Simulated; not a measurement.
# Ge4H (hydrogen-terminated (111) film, 8 layers): band edges against the vacuum level, part 2 of 2

Wanted: ionisation potential and electron affinity of Ge4H (hydrogen-terminated (111) film, 8 layers) from density functionals and G0W0.

Density functionals and G0W0, plane waves, PAW, Coulomb interaction cut off across the vacuum. Known limits of the many-body steps: not at the basis limit; coarse mesh for a sheet; no spin-orbit coupling.

So far. Step 2 (PBEsol, 6×6×1 mesh): The gap is direct, at Γ. Step 3 (HSE06, 6×6×1 mesh): The gap stands +0.73 eV against PBEsol.

## (4) G0W0@PBEsol, 466 bands, 6×6×1 mesh

Now the one-shot GW correction: screening in the RPA, then the self-energy of the levels asked for. This step takes PAW set soft_1 files.

This step: G0W0 on PBEsol, plane waves, PAW; PAW set soft_1.

File input.yaml:

```yaml
crystal:
  lattice:
    - [3.9608020663, 0.0, 0.0]
    - [-1.9804010331, 3.4301552088, 0.0]
    - [0.0, 0.0, 50.6]
  atoms:
    - { symbol: Ge, position: [0.3333333333, 0.6666666667, 0.3953385974] }
    - { symbol: Ge, position: [0.0, 0.0, 0.4111032679] }
    - { symbol: Ge, position: [0.0, 0.0, 0.4593520457] }
    - { symbol: Ge, position: [0.6666666667, 0.3333333333, 0.4758093168] }
    - { symbol: Ge, position: [0.6666666667, 0.3333333333, 0.5241906832] }
    - { symbol: Ge, position: [0.3333333333, 0.6666666667, 0.5406479543] }
    - { symbol: Ge, position: [0.3333333333, 0.6666666667, 0.5888967321] }
    - { symbol: Ge, position: [0.0, 0.0, 0.6046614026] }
    - { symbol: H, position: [0.3333333333, 0.6666666667, 0.3646678914] }
    - { symbol: H, position: [0.0, 0.0, 0.6353321086] }
  periodic: [true, true, false]
kpoints:
  mp_grid: { grid: [6, 6, 1] }
hamiltonian:
  xc: pbesol
  pseudopotentials: { kind: paw, paw: { folder: soft_1 }, xc_functional: pbe }
scf:
  occupations: { method: fixed }
gw:
  n_empty_bands: 409
  ecut_chi: 41
  qp_bands: [v3, c3]
  qp_kpoints: band_edges
  screening: { model: contour_deformation }
```

The run is started by

```console
> dft run input.yaml --threads 3 --pin off --max-ram 92160MiB --backend cuda --events-out ev --progress --plain --runs-dir out --devices 1 --max-vram 13GiB
```

Numbers of over 12 decimals in the logs are rounded to 6 here.

The program printed:

```text
GPUs: using 1 of 1 available (devices: 1).
[...]
GPU FFT provider: cuFFT
GPU libraries: cuBLAS 13.8.2, cuFFT 12.4.0, cuSOLVER 12.3.4
Crystal: 10 atoms, lattice volume = 687.460 Å³
Basis set: ecut = 420 eV, 13597 PW (Γ)
Bands: 69, of which v1, the nominal top of the filled ones, is band 57 counted from 1 (56 counted from 0)
Symmetry: 12 space group operations
[...]
k-points: 7 of 36
[...]
1    58     -2.6328    -9.8075    -3.3460   -13.8278  0.7361    -1.9125    -1.9585  root
[...]
6    57     -6.7589   -14.7894     1.8797   -12.8474  0.7139    -6.8212    -6.8212  root
     6    58     -2.2795    -7.6514    -3.6486   -11.7295  0.7371    -1.8362    -1.8501  root
     6    59     -2.1589    -7.6055    -3.6599   -11.6965  0.7356    -1.7139    -1.7278  root
     6    60     -2.1589    -7.6055    -3.6599   -11.6965  0.7356    -1.7139    -1.7278  root
[key lines of the parts left out:]
SCF converged after 9 iterations
Free energy (F): -34058.626228 eV
Fermi energy:    -4.227314 eV
```

Run time: 73 s. Hardware: 1 × NVIDIA H100 80GB HBM3 (shared by 6 runs) with 3 threads of AMD EPYC 7R13 (Zen 3), shared host; peak memory 2.3 GiB.

Numbers from this step:

```yaml
bands_summed: 466
plane_waves_in_the_screening_matrix: 389
g0w0_gap_on_the_mesh: 1.093 eV
k_of_the_valence_top: 0, 0, 0
k_of_the_conduction_bottom: 0, 0, 0
starting_gap_on_the_mesh: 0.5177 eV
least_direct_g0w0_gap_on_the_computed_points: 1.093 eV
```

The gap on the mesh goes from 0.52 eV to 1.09 eV, a correction of +0.57 eV. Between the two edge states, bare exchange in place of the xc potential would open the gap by 4.82 eV, and correlation takes back 4.25 eV.

## (5) G0W0@PBEsol, 1070 bands, 6×6×1 mesh

Bands and screening cutoff are moved together, since each hides the error of the other.

Edit input.yaml of step 4 so:

```diff
@@ -24,5 +24,6 @@
   occupations: { method: fixed }
+  convergence: { dr2_threshold: 1.0e-10 }
 gw:
-  n_empty_bands: 409
-  ecut_chi: 41
+  n_empty_bands: 1013
+  ecut_chi: 75.0
   qp_bands: [v3, c3]
```

The program printed:

```text
GPUs: using 1 of 1 available (devices: 1).
[...]
GPU FFT provider: cuFFT
GPU libraries: cuBLAS 13.8.2, cuFFT 12.4.0, cuSOLVER 12.3.4
Crystal: 10 atoms, lattice volume = 687.460 Å³
Basis set: ecut = 420 eV, 13597 PW (Γ)
Bands: 69, of which v1, the nominal top of the filled ones, is band 57 counted from 1 (56 counted from 0)
Symmetry: 12 space group operations
[...]
k-points: 7 of 36
[...]
1    56     -5.1633   -15.2142     1.0517   -13.8642  0.7199    -5.4685    -5.4616  root
[...]
6    57     -6.7588   -14.7894     1.6121   -12.8474  0.7111    -7.0956    -7.0887  root
     6    58     -2.2794    -7.6514    -3.8310   -11.7294  0.7359    -2.0287    -2.0324  root
     6    59     -2.1588    -7.6056    -3.8406   -11.6964  0.7340    -1.9045    -1.9085  root
     6    60     -2.1588    -7.6056    -3.8406   -11.6964  0.7340    -1.9045    -1.9085  root
[key lines of the parts left out:]
SCF converged after 12 iterations
Free energy (F): -34058.626228 eV
Fermi energy:    -4.227217 eV
```

Run time: 2.5 min. Hardware: 1 × NVIDIA H100 80GB HBM3 (shared by 6 runs) with 3 threads; peak memory 4.4 GiB.

Numbers from this step:

* bands summed: 1070
* plane waves in the screening matrix: 1001
* G0W0 gap on the mesh: 1.181 eV
* k of the valence top: 0, 0, 0
* k of the conduction bottom: 0, 0, 0
* starting gap on the mesh: 0.5177 eV
* least direct G0W0 gap on the computed points: 1.181 eV

Against the run with 6×6×1 mesh, 409 empty bands, screening to 41 eV, PAW set soft_1 files, the gap moves by +0.09 eV.

## (6) Edges on one scale

Energies in eV below the vacuum level of the top face. Times are wall times on 1 × NVIDIA H100 80GB HBM3 (shared by 6 runs) with 3 threads of AMD EPYC 7R13 (Zen 3), shared host, good to a factor of about two.

```
                  level   mesh  ionisation potential  electron affinity  difference     time
                 PBEsol  6×6×1                  4.23               3.71        0.52     14 s
                  HSE06  6×6×1                  4.58               3.34        1.24     79 s
 G0W0@PBEsol, 466 bands  6×6×1                  4.13               3.03        1.09     73 s
G0W0@PBEsol, 1070 bands  6×6×1                  4.47               3.29        1.18  2.5 min
```

## (7) Summary of results

| Property | Result |
| --- | --- |
| PBEsol | IP 4.23 eV, EA 3.71 eV |
| HSE06 | IP 4.58 eV, EA 3.34 eV |
| G0W0@PBEsol, 1070 bands (short of the band limit) | IP 4.47 eV, EA 3.29 eV |
| estimated G0W0 limit | IP 4.74 eV, EA 3.49 eV |
| known limits | not at the basis limit; coarse mesh for a sheet; no spin-orbit coupling |

From 466 to 1070 bands the ionisation potential grows by +0.35 eV while the gap changes by +0.09 eV. A line in one over the bands estimates limits of 4.74 eV and 3.49 eV. Against PBEsol, G0W0 at that limit moves the valence edge by −0.51 eV and the conduction edge by +0.22 eV. Absolute G0W0 levels, the valence edge above all, usually converge more slowly with bands than the gap, and all values hold for this one mesh. In a film the band edges may be surface states, so its gap need not approach the bulk's. At these cutoffs the gaps of films stand short of the band limit, often by tenths of an eV, while the trend with thickness is less touched. The mesh in the plane is coarse for a sheet; gap and any exciton binding can still move on denser ones. The many-body steps are scalar-relativistic: spin-orbit coupling is not in them.

[Paths, hosts, dates, memory and timing lines, banners, echoed tables and standing remarks are left out of the program output.]

[Logs are printed without paths, hosts, clocks, repeated set-up lines and the standing remarks that a program may print on its own settings, such as how far it seeks lower states.]

[Runs of the session that timed out or met a known fault of the program may be left out.]

[Cells called generated may have been cut or substituted from an entry of the Crystallography Open Database or the Materials Project.]

[Hosts, paths, dates, database ids (printed as entryN), source tags and the programs' standing remarks are cut or masked in the printed files.]
